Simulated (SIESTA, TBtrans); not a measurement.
# 4 layers of LiF(001) between Fe(100) leads (relaxed at zero bias, lead layers held): electron transport, part 3 of 4

Aim: how much does the transmission of 4 layers of LiF(001) between Fe(100) leads (relaxed at zero bias, lead layers held) hang on the level of theory, and what does each level cost? The current runs along the third cell vector; the first and last atoms are layers of the leads.

SIESTA 5.4.2 and TBtrans 5.4.2; PBE, numerical atomic orbitals (DZP), PseudoDojo norm-conserving files converted to PSML; other levels are named step by step (the session's first sound run).

So far. Step 3 (The electrode): SIESTA lists orbital radii in bohr. The longest on the lead's atoms, 6.58 bohr, is 3.48 Å, so two such orbitals overlap up to 6.96 Å; the nearest atoms of layers two apart are 10.11 Å apart. The projectors of the pseudopotentials let the Hamiltonian reach a little farther than the overlap. Step 4 (The junction at zero bias, case PBE, DZP, periodic): This run is periodic; the leads' self-energies come in only at the next step.

### Step 5. Transmission at zero bias, case PBE, DZP, periodic

This step: PBE, numerical atomic orbitals (DZP), PseudoDojo norm-conserving files converted to PSML; Hamiltonian of the periodic cell between leads' self-energies (TBtrans 5.4.2).

With the Hamiltonian fixed, the transmission follows on an energy grid along the real axis; no further self-consistency is needed.

The input, TBT.fdf:

```
TS.Voltage 0 eV
TBT.HS DEV.TSHS
%block TBT.k
  18 0 0 0.0
  0 18 0 0.0
  0 0 1 0.0
%endblock TBT.k
%block TBT.Contour.line
  from -1.02 eV to 1.02 eV
  delta 0.04 eV
  method mid-rule
%endblock TBT.Contour.line
TBT.T.Bulk true
TBT.DOS.Gf true
TBT.T.Eig 0
TBT.Elecs.Eta 0.0001 eV
%include DEV.fdf
```

Run with:

```
$ OMP_NUM_THREADS=1 mpirun -n 4 tbtrans TBT.fdf > periodic.tbt0.out
```

Output:

```text
[set-up: chosen lines alone; mixer, timer, moment and ruler lines and repeats of a warning are left out throughout]
                           *  WELCOME TO TBtrans  *
reinit: Reading from file TBT.fdf
reinit: System Label: DEV
tbt: Number of transport k-points = 164
tbt: Electronic temperature (reference)             =  300.0000 K
tbt: No applied bias
tbt:           >> Electrodes <<
tbt: >> Left
tbt:   Chemical shift                               =    0.000000 eV
tbt:   Electronic temperature                       =  300.000000 K
tbt:   Electrode self-energy imaginary Eta          =  0.1000E-03 eV
tbt: >> Right
tbt:   Chemical shift                               =    0.000000 eV
tbt:   Electronic temperature                       =  300.000000 K
tbt:   Electrode self-energy imaginary Eta          =  0.1000E-03 eV
ts:              >> TBtrans contour <<
 Left principal cell is perfect!
 Right principal cell is perfect!
Region (12): [A]-device
  [ 7 -- 18 ]
  [ 1 -- 6 ]
  [ 19 -- 24 ]
  [ 14 -- 18 ]
Region (3): [TRI] device region
tbt: [memory] sum of electrode and sparse: 10.068 MB
tbt: Estimated file size of DEV.TBT_UP.nc: 12.231 MB
[...]
Currents (ensure entire Fermi function window):
Left -> Right, V [V] / I [A]:  0.00000     V /  0.00000     A
Left -> Right, V [V] / P [W]:  0.00000     V /  0.00000     W
[...]
tbt: Estimated file size of DEV.TBT_DN.nc: 12.231 MB
[...]
Currents (ensure entire Fermi function window):
Left -> Right, V [V] / I [A]:  0.00000     V /  0.00000     A
Left -> Right, V [V] / P [W]:  0.00000     V /  0.00000     W
```

It took 8.5 min on 4 MPI ranks of Arm Neoverse V2, shared host; peak memory 0.3 GiB.

Numbers from this step:

```
transmission of spin up   : 9.54e-6
transmission of spin down : 8.25e-6
open channels, spin up    : 1.942
open channels, spin down  : 0.8695
conductance               : 3.81e-5 G₀
conductance per area      : 3.69e10 S/m²
```

Each spin. The transmission by energy, zero at the Fermi level:

```csv
energy (eV),up,down
-1.000,6.7e-6,9.0e-4
-0.920,7.1e-6,1.4e-4
-0.880,7.4e-6,1.3e-4
-0.800,8.3e-6,1.5e-4
-0.720,9.5e-6,1.6e-4
-0.640,8.8e-6,1.6e-4
-0.600,9.0e-6,1.4e-4
-0.560,6.5e-4,9.6e-5
-0.520,9.2e-6,7.1e-5
-0.440,8.6e-6,4.4e-5
-0.360,8.9e-6,2.9e-5
-0.320,9.8e-6,2.4e-5
-0.240,2.1e-5,1.5e-5
-0.160,8.9e-6,8.2e-6
-0.120,9.3e-6,7.4e-6
-0.040,9.4e-6,4.4e-5
0.000,9.5e-6,8.3e-6
0.040,9.8e-6,3.6e-4
0.120,1.0e-5,1.6e-6
0.160,1.1e-5,9.6e-7
0.240,1.1e-5,7.0e-7
0.320,1.2e-5,8.0e-7
0.360,1.3e-5,7.8e-7
0.440,1.3e-5,9.2e-7
0.520,1.4e-5,1.3e-6
0.600,1.6e-5,3.4e-6
0.640,1.6e-5,3.4e-6
0.720,1.9e-5,3.3e-6
0.800,2.2e-5,6.6e-6
0.880,1.8e-5,7.2e-6
0.920,1.6e-5,6.5e-6
1.000,2.1e-5,1.4e-5
```

At the mean Fermi level; k in fractions of b1, b2. Transmission by k, spin up, the first 40 of 164 rows:

| k1 | k2 | weight | t |
| --- | --- | --- | --- |
| -0.4444 | 0 | 0.006173 | 2.95e-5 |
| -0.3889 | 0 | 0.006173 | 3.67e-6 |
| -0.3333 | 0 | 0.006173 | 4.46e-6 |
| -0.2778 | 0 | 0.006173 | 3.17e-5 |
| -0.2222 | 0 | 0.006173 | 5.84e-5 |
| -0.1667 | 0 | 0.006173 | 4.95e-5 |
| -0.1111 | 0 | 0.006173 | 7.91e-6 |
| -0.05556 | 0 | 0.006173 | 6.75e-6 |
| 0 | 0 | 0.003086 | 2.37e-5 |
| 0.5 | 0 | 0.003086 | 5.60e-10 |
| -0.4444 | 0.05556 | 0.006173 | 1.98e-5 |
| -0.3889 | 0.05556 | 0.006173 | 5.28e-6 |
| -0.3333 | 0.05556 | 0.006173 | 2.93e-6 |
| -0.2778 | 0.05556 | 0.006173 | 2.32e-5 |
| -0.2222 | 0.05556 | 0.006173 | 4.67e-5 |
| -0.1667 | 0.05556 | 0.006173 | 4.88e-5 |
| -0.1111 | 0.05556 | 0.006173 | 1.58e-5 |
| -0.05556 | 0.05556 | 0.006173 | 4.11e-7 |
| 0 | 0.05556 | 0.006173 | 6.75e-6 |
| 0.05556 | 0.05556 | 0.006173 | 4.11e-7 |
| 0.1111 | 0.05556 | 0.006173 | 1.58e-5 |
| 0.1667 | 0.05556 | 0.006173 | 4.88e-5 |
| 0.2222 | 0.05556 | 0.006173 | 4.67e-5 |
| 0.2778 | 0.05556 | 0.006173 | 2.32e-5 |
| 0.3333 | 0.05556 | 0.006173 | 2.93e-6 |
| 0.3889 | 0.05556 | 0.006173 | 5.28e-6 |
| 0.4444 | 0.05556 | 0.006173 | 1.98e-5 |
| 0.5 | 0.05556 | 0.006173 | 4.80e-13 |
| -0.4444 | 0.1111 | 0.006173 | 4.93e-6 |
| -0.3889 | 0.1111 | 0.006173 | 3.02e-6 |
| -0.3333 | 0.1111 | 0.006173 | 2.46e-8 |
| -0.2778 | 0.1111 | 0.006173 | 6.81e-6 |
| -0.2222 | 0.1111 | 0.006173 | 2.23e-5 |
| -0.1667 | 0.1111 | 0.006173 | 3.74e-5 |
| -0.1111 | 0.1111 | 0.006173 | 3.44e-5 |
| -0.05556 | 0.1111 | 0.006173 | 1.58e-5 |
| 0 | 0.1111 | 0.006173 | 7.91e-6 |
| 0.05556 | 0.1111 | 0.006173 | 1.58e-5 |
| 0.1111 | 0.1111 | 0.006173 | 3.44e-5 |
| 0.1667 | 0.1111 | 0.006173 | 3.74e-5 |

Mulliken DOS an atom, spin up over height of the atomic layer and energy from the Fermi level.

log10 of the mean of each cell in states/eV. Values, 12 rows by 8 columns:
```
-0.8 -0.9 -1.7 -3.1 -3.1 -1.7 -0.9 -0.8
-0.8 -0.9 -1.7 -3.1 -3.1 -1.7 -0.9 -0.8
-0.8 -0.9 -1.8 -3.1 -3.1 -1.8 -0.9 -0.8
-0.8 -0.9 -1.8 -3.1 -3.1 -1.8 -0.9 -0.8
-0.8 -1.0 -1.8 -3.1 -3.1 -1.8 -1.0 -0.8
-0.6 -0.9 -1.9 -3.1 -3.1 -1.9 -0.9 -0.6
-0.3 -0.8 -1.9 -3.1 -3.1 -1.9 -0.8 -0.3
-0.1 -0.5 -1.7 -3.1 -3.1 -1.7 -0.5 -0.1
-0.1 -0.6 -1.9 -3.2 -3.2 -1.9 -0.6 -0.1
 0.0 -0.4 -1.7 -3.2 -3.2 -1.7 -0.4  0.0
 0.0 -0.4 -1.9 -3.1 -3.1 -1.9 -0.4  0.0
 0.2 -0.2 -1.9 -3.0 -3.0 -1.9 -0.3  0.2
```
Columns: height of the atomic layer (Å) from 9.21 to 22.5 (not evenly spaced); rows upwards: energy from the Fermi level (eV) from -1 to 1.

At the mean Fermi level; k in fractions of b1, b2. Transmission by k, spin down, the first 40 of 164 rows:

```csv
k1,k2,weight,t
-0.4444,0,0.006173,2.10e-5
-0.3889,0,0.006173,7.79e-10
-0.3333,0,0.006173,3.19e-10
-0.2778,0,0.006173,1.53e-10
-0.2222,0,0.006173,6.07e-9
-0.1667,0,0.006173,3.91e-9
-0.1111,0,0.006173,1.43e-8
-0.05556,0,0.006173,3.67e-8
0,0,0.003086,1.14e-7
0.5,0,0.003086,1.33e-5
-0.4444,0.05556,0.006173,5.96e-5
-0.3889,0.05556,0.006173,2.16e-5
-0.3333,0.05556,0.006173,5.42e-5
-0.2778,0.05556,0.006173,1.64e-5
-0.2222,0.05556,0.006173,3.70e-6
-0.1667,0.05556,0.006173,5.34e-6
-0.1111,0.05556,0.006173,8.47e-6
-0.05556,0.05556,0.006173,2.72e-6
0,0.05556,0.006173,3.67e-8
0.05556,0.05556,0.006173,2.72e-6
0.1111,0.05556,0.006173,8.47e-6
0.1667,0.05556,0.006173,5.34e-6
0.2222,0.05556,0.006173,3.70e-6
0.2778,0.05556,0.006173,1.64e-5
0.3333,0.05556,0.006173,5.42e-5
0.3889,0.05556,0.006173,2.16e-5
0.4444,0.05556,0.006173,5.96e-5
0.5,0.05556,0.006173,2.10e-5
-0.4444,0.1111,0.006173,1.79e-11
-0.3889,0.1111,0.006173,1.82e-5
-0.3333,0.1111,0.006173,4.70e-5
-0.2778,0.1111,0.006173,4.46e-6
-0.2222,0.1111,0.006173,1.56e-6
-0.1667,0.1111,0.006173,2.92e-5
-0.1111,0.1111,0.006173,5.46e-5
-0.05556,0.1111,0.006173,8.47e-6
0,0.1111,0.006173,1.43e-8
0.05556,0.1111,0.006173,8.47e-6
0.1111,0.1111,0.006173,5.46e-5
0.1667,0.1111,0.006173,2.92e-5
```

Mulliken DOS an atom, spin down over height of the atomic layer and energy from the Fermi level.

log10 of the mean of each cell in states/eV. Values, 12 rows by 8 columns:
```
-0.4 -0.4 -2.3 -2.6 -2.6 -2.3 -0.4 -0.4
-0.7 -0.5 -2.4 -2.8 -2.8 -2.4 -0.5 -0.7
-1.0 -0.6 -2.5 -3.1 -3.1 -2.5 -0.6 -1.0
-1.1 -0.5 -2.4 -3.4 -3.4 -2.4 -0.5 -1.1
-1.0 -0.4 -2.4 -3.9 -3.9 -2.4 -0.4 -1.0
-0.5  0.1 -1.7 -5.1 -5.1 -1.7  0.1 -0.5
-0.5 -0.2 -2.0 -4.2 -4.2 -2.0 -0.2 -0.5
-0.4 -0.4 -2.1 -3.4 -3.4 -2.1 -0.4 -0.4
-0.2 -0.3 -1.9 -3.2 -3.2 -1.9 -0.3 -0.2
-0.1 -0.2 -1.7 -2.9 -2.9 -1.7 -0.2 -0.1
 0.0 -0.1 -1.7 -2.9 -2.9 -1.7 -0.1  0.0
 0.0 -0.2 -1.8 -3.0 -3.0 -1.8 -0.2  0.0
```
Columns: height of the atomic layer (Å) from 9.21 to 22.5 (not evenly spaced); rows upwards: energy from the Fermi level (eV) from -1 to 1.

Each spin. Open channels of the lead against energy, zero at the Fermi level:

```
energy (eV)     up   down
     -1.000   2.67   2.23
     -0.920   2.83   2.31
     -0.800   2.56   2.68
     -0.720   2.35   2.63
     -0.600   2.30   2.44
     -0.520   2.32   2.23
     -0.440   2.16   1.94
     -0.320   2.18   1.57
     -0.240   2.21   1.15
     -0.160   2.18   1.09
     -0.040   2.05  0.870
      0.000   1.94  0.870
      0.040   1.86  0.845
      0.160   1.43  0.808
      0.240   1.21  0.783
      0.320   1.07  0.796
      0.440  0.978  0.882
      0.520   1.05  0.814
      0.600   1.10   1.01
      0.720   1.10   1.16
      0.800   1.10   1.23
      0.920   1.13   1.59
      1.000   1.13   1.90
```

Each spin; device region. The density of states by energy, zero at the Fermi level; read off at these points; values in states/eV:

| energy (eV) | up | down |
| --- | --- | --- |
| -1.000 | 3.76 | 3.88 |
| -0.960 | 6.45 | 3.25 |
| -0.920 | 3.30 | 3.09 |
| -0.880 | 3.07 | 3.18 |
| -0.800 | 2.89 | 3.55 |
| -0.720 | 2.66 | 3.58 |
| -0.680 | 3.32 | 3.50 |
| -0.640 | 2.66 | 3.17 |
| -0.600 | 2.41 | 3.11 |
| -0.560 | 4.40 | 2.90 |
| -0.520 | 2.22 | 2.75 |
| -0.440 | 2.04 | 2.38 |
| -0.360 | 2.00 | 2.10 |
| -0.320 | 1.92 | 2.08 |
| -0.240 | 3.39 | 1.60 |
| -0.160 | 1.55 | 1.57 |
| -0.120 | 1.47 | 1.58 |
| -0.040 | 1.20 | 2.28 |
| 0.000 | 1.08 | 2.16 |
| 0.040 | 0.965 | 5.47 |
| 0.120 | 0.735 | 1.55 |
| 0.160 | 0.655 | 1.15 |
| 0.240 | 0.592 | 0.921 |
| 0.320 | 0.582 | 0.977 |
| 0.360 | 0.614 | 0.800 |
| 0.440 | 0.609 | 0.775 |
| 0.520 | 0.602 | 0.687 |
| 0.600 | 0.650 | 0.792 |
| 0.640 | 0.644 | 0.808 |
| 0.720 | 0.650 | 0.921 |
| 0.800 | 0.719 | 1.06 |
| 0.880 | 0.796 | 1.34 |
| 0.920 | 0.634 | 1.48 |
| 1.000 | 0.744 | 1.99 |

The conductance is 3.8e-5 G0. That is a thermal mean; T at the Fermi level itself gives 8.9e-6 G0, and T(E) is not smooth near it. One point of the energy grid, at +0.04 eV, carries about 77 % of the thermally weighted sum, so the grid doesn't resolve T(E) there and the value is uncertain. By hand: With G0 = 2e²/h = 77.48 µS, G = 3.8e-5 × 77.48 µS = 0.00295 µS, a resistance of 338 MΩ a cell. Per area that is a resistance of 27.1 Ω µm². The largest transmission for spin up lies at k = (-0.22, 0.00), 5.8e-5. The largest transmission for spin down lies at k = (-0.44, 0.06), 6.0e-5.

### Step 6. The junction at zero bias, case basis SZP

This step: PBE, numerical atomic orbitals (SZP), PseudoDojo norm-conserving files converted to PSML; periodic run of the junction (SIESTA 5.4.2).

Changed here: basis SZP. A smaller basis is cheaper as a rule and a larger one more complete; the conductance shows what that is worth. The electrode was run again at this level first.

The input, DEV.fdf:

```
SystemLabel DEV
NumberOfAtoms 24
NumberOfSpecies 3
%block ChemicalSpeciesLabel
  1 26 Fe
  2 9 F
  3 3 Li
%endblock ChemicalSpeciesLabel
LatticeConstant 1.0 Ang
%block LatticeVectors
  2.830000 0.000000 0.000000
  0.000000 2.830000 0.000000
  0.000000 0.000000 31.715000
%endblock LatticeVectors
AtomicCoordinatesFormat Ang
%block AtomicCoordinatesAndAtomicSpecies
  0.000000 0.000000 0.707500 1
  1.415000 1.415000 2.122500 1
  0.000000 0.000000 3.537500 1
  1.415000 1.415000 4.952500 1
  0.000000 0.000000 6.367500 1
  1.415000 1.415000 7.782500 1
  0.000000 -0.000000 9.214187 1
  1.415000 1.415000 10.567949 1
  1.415000 1.415000 12.847763 2
  0.000000 0.000000 12.795504 3
  0.000000 0.000000 14.843518 2
  1.415000 1.415000 14.847276 3
  1.415000 1.415000 16.871431 2
  0.000000 0.000000 16.867792 3
  0.000000 0.000000 18.867195 2
  1.415000 1.415000 18.919519 3
  0.000000 0.000000 21.147017 1
  1.415000 1.415000 22.500883 1
  0.000000 0.000000 23.932500 1
  1.415000 1.415000 25.347500 1
  0.000000 0.000000 26.762500 1
  1.415000 1.415000 28.177500 1
  0.000000 0.000000 29.592500 1
  1.415000 1.415000 31.007500 1
%endblock AtomicCoordinatesAndAtomicSpecies
%block DM.InitSpin
  1 2.50
  2 2.50
  3 2.50
  4 2.50
  5 2.50
  6 2.50
  7 2.50
  8 2.50
  17 2.50
  18 2.50
  19 2.50
  20 2.50
  21 2.50
  22 2.50
  23 2.50
  24 2.50
%endblock DM.InitSpin
XC.Functional GGA
XC.Authors PBE
PAO.BasisSize SZP
PAO.EnergyShift 0.01 Ry
PAO.SplitNorm 0.15
Mesh.Cutoff 300 Ry
ElectronicTemperature 300 K
Spin polarized
MaxSCFIterations 200
SCF.MustConverge true
SCF.DM.Tolerance 0.0001
SCF.H.Tolerance 0.001 eV
SCF.Mixer.Method Pulay
SCF.Mixer.Weight 0.05
SCF.Mixer.History 10
WriteMullikenPop 1
PAO.Polarization.NonPerturbative true
%block kgrid.MonkhorstPack
  10 0 0 0.0
  0 10 0 0.0
  0 0 2 0.0
%endblock kgrid.MonkhorstPack
%block TS.Elecs
  Left
  Right
%endblock TS.Elecs
%block TS.Elec.Left
  HS ELEC.TSHS
  DM-init bulk
  chemical-potential Left
  semi-inf-direction -A3
  electrode-position 1
  bulk true
  Eta 0.0001 eV
  Out-of-core true
  tbt.Out-of-core false
%endblock TS.Elec.Left
%block TS.Elec.Right
  HS ELEC.TSHS
  DM-init bulk
  chemical-potential Right
  semi-inf-direction +A3
  electrode-position end -1
  bulk true
  Eta 0.0001 eV
  Out-of-core true
  tbt.Out-of-core false
%endblock TS.Elec.Right
%block TS.ChemPots
  Left
  Right
%endblock TS.ChemPots
%block TS.ChemPot.Left
  mu V/2
  contour.eq
    begin
      C-Left
      T-Left
    end
%endblock TS.ChemPot.Left
%block TS.Contour.C-Left
  part circle
  from -110.0 eV + V/2 to -10 kT + V/2
  points 40
  method g-legendre
%endblock TS.Contour.C-Left
%block TS.Contour.T-Left
  part tail
  from prev to inf
  points 10
  method g-fermi
%endblock TS.Contour.T-Left
%block TS.ChemPot.Right
  mu -V/2
  contour.eq
    begin
      C-Right
      T-Right
    end
%endblock TS.ChemPot.Right
%block TS.Contour.C-Right
  part circle
  from -110.0 eV - V/2 to -10 kT - V/2
  points 40
  method g-legendre
%endblock TS.Contour.C-Right
%block TS.Contour.T-Right
  part tail
  from prev to inf
  points 10
  method g-fermi
%endblock TS.Contour.T-Right
TS.Elecs.Neglect.Principal true
TS.Contours.Eq.Pole 2.5 eV
%block TS.Contours.nEq
  neq
%endblock TS.Contours.nEq
%block TS.Contour.nEq.neq
  part line
  from -|V|/2 - 5 kT to |V|/2 + 5 kT
  delta 0.02 eV
  method mid-rule
%endblock TS.Contour.nEq.neq
Diag.ParallelOverK true
SaveElectrostaticPotential true
DM.UseSaveDM true
SolutionMethod diagon
TS.HS.Save true
```

Run with:

```
$ OMP_NUM_THREADS=1 mpirun -n 4 siesta DEV.fdf > szp.scf0.out
```

Output:

```text
[...]
initatomlists: Number of atoms, orbitals, and projectors:     24   264   372
siesta: k-grid: Number of k-points = 116
Attempting to read DM from file... Failed...
InitMesh: MESH = 30 x 30 x 360 = 324000
[...]
iscf     Eharris(eV)        E_KS(eV)     FreeEng(eV)     dDmax    Ef(eV) dHmax(eV)
[...]
scf:   55   -58022.671002   -58022.670996   -58022.708191  0.000217 -4.684735  0.002106
   scf:   56   -58022.670996   -58022.670996   -58022.708191  0.000040 -4.684862  0.001259
   scf:   57   -58022.670997   -58022.670997   -58022.708191  0.000018 -4.684866  0.001073
   scf:   58   -58022.670998   -58022.670997   -58022.708191  0.000019 -4.684894  0.000929
[...]
SCF Convergence by DM+H criterion
max |DM_out - DM_in|         :     0.0000191468
max |H_out - H_in|      (eV) :     0.0009292401
SCF cycle converged after 58 iterations
siesta:         Total =  -58022.670997
siesta:         Fermi =      -4.684894
Job completed
```

Run time: 4.9 min. Hardware: 4 MPI ranks; peak memory 1.1 GiB.

This step gave:

```
free energy  : -58022.7082 eV
Fermi energy : -4.685 eV
orbitals     : 264
```

Mulliken moment by atom:

```
atom  Mulliken moment (μB)
 Fe1                  2.12
 Fe2                  2.14
 Fe3                  2.17
 Fe4                  2.17
 Fe5                  2.15
 Fe6                  2.35
 Fe7                  2.27
 Fe8                  3.16
  F9                  0.03
Li10                 -0.04
 F11                  0.00
Li12                  0.01
 F13                  0.00
Li14                  0.01
 F15                  0.03
Li16                 -0.04
Fe17                  3.16
Fe18                  2.27
Fe19                  2.35
Fe20                  2.15
Fe21                  2.17
Fe22                  2.17
Fe23                  2.14
Fe24                  2.12
```

The largest force on an atom between the electrode layers is 0.41 eV/Å.

### Step 7. T(E) at 0 V, case basis SZP

This step: PBE, numerical atomic orbitals (SZP), PseudoDojo norm-conserving files converted to PSML; Hamiltonian of the periodic cell between leads' self-energies (TBtrans 5.4.2).

TBT.fdf is that of step 5.

Run with:

```
$ OMP_NUM_THREADS=1 mpirun -n 4 tbtrans TBT.fdf > szp.tbt0.out
```

Output:

```text
[set-up: chosen lines alone; mixer, timer, moment and ruler lines and repeats of a warning are left out throughout]
                           *  WELCOME TO TBtrans  *
reinit: Reading from file TBT.fdf
reinit: System Label: DEV
tbt: Number of transport k-points = 164
tbt: Electronic temperature (reference)             =  300.0000 K
tbt: No applied bias
tbt:           >> Electrodes <<
tbt: >> Left
tbt:   Chemical shift                               =    0.000000 eV
tbt:   Electronic temperature                       =  300.000000 K
[...]
Left principal cell is perfect!
 Right principal cell is perfect!
Region (12): [A]-device
  [ 7 -- 18 ]
  [ 1 -- 6 ]
  [ 19 -- 24 ]
  [ 14 -- 18 ]
Region (3): [TRI] device region
tbt: [memory] sum of electrode and sparse: 6.705 MB
tbt: Estimated file size of DEV.TBT_UP.nc: 8.529 MB
[...]
Currents (ensure entire Fermi function window):
Left -> Right, V [V] / I [A]:  0.00000     V /  0.00000     A
Left -> Right, V [V] / P [W]:  0.00000     V /  0.00000     W
[...]
tbt: Estimated file size of DEV.TBT_DN.nc: 8.529 MB
[...]
Currents (ensure entire Fermi function window):
Left -> Right, V [V] / I [A]:  0.00000     V /  0.00000     A
Left -> Right, V [V] / P [W]:  0.00000     V /  0.00000     W
```

Elapsed: 2.8 min, on 4 MPI ranks; peak memory 0.27 GiB.

Numbers from this step:

- transmission of spin up: 7.79e-6
- transmission of spin down: 5.25e-5
- open channels, spin up: 2.047
- open channels, spin down: 0.6721
- conductance: 1.82e-4 G₀
- conductance per area: 1.76e11 S/m²

[end of part 3 of 4]

[Logs are printed without paths, hosts, clocks, repeated set-up lines and the standing remarks that a program may print on its own settings, such as how far it seeks lower states.]

[Hosts, paths, dates, database ids (printed as entryN), source tags and the programs' standing remarks are cut or masked in the printed files.]

[The hand estimate by Mott's formula is printed only where it lies within 25 % of the full integral.]
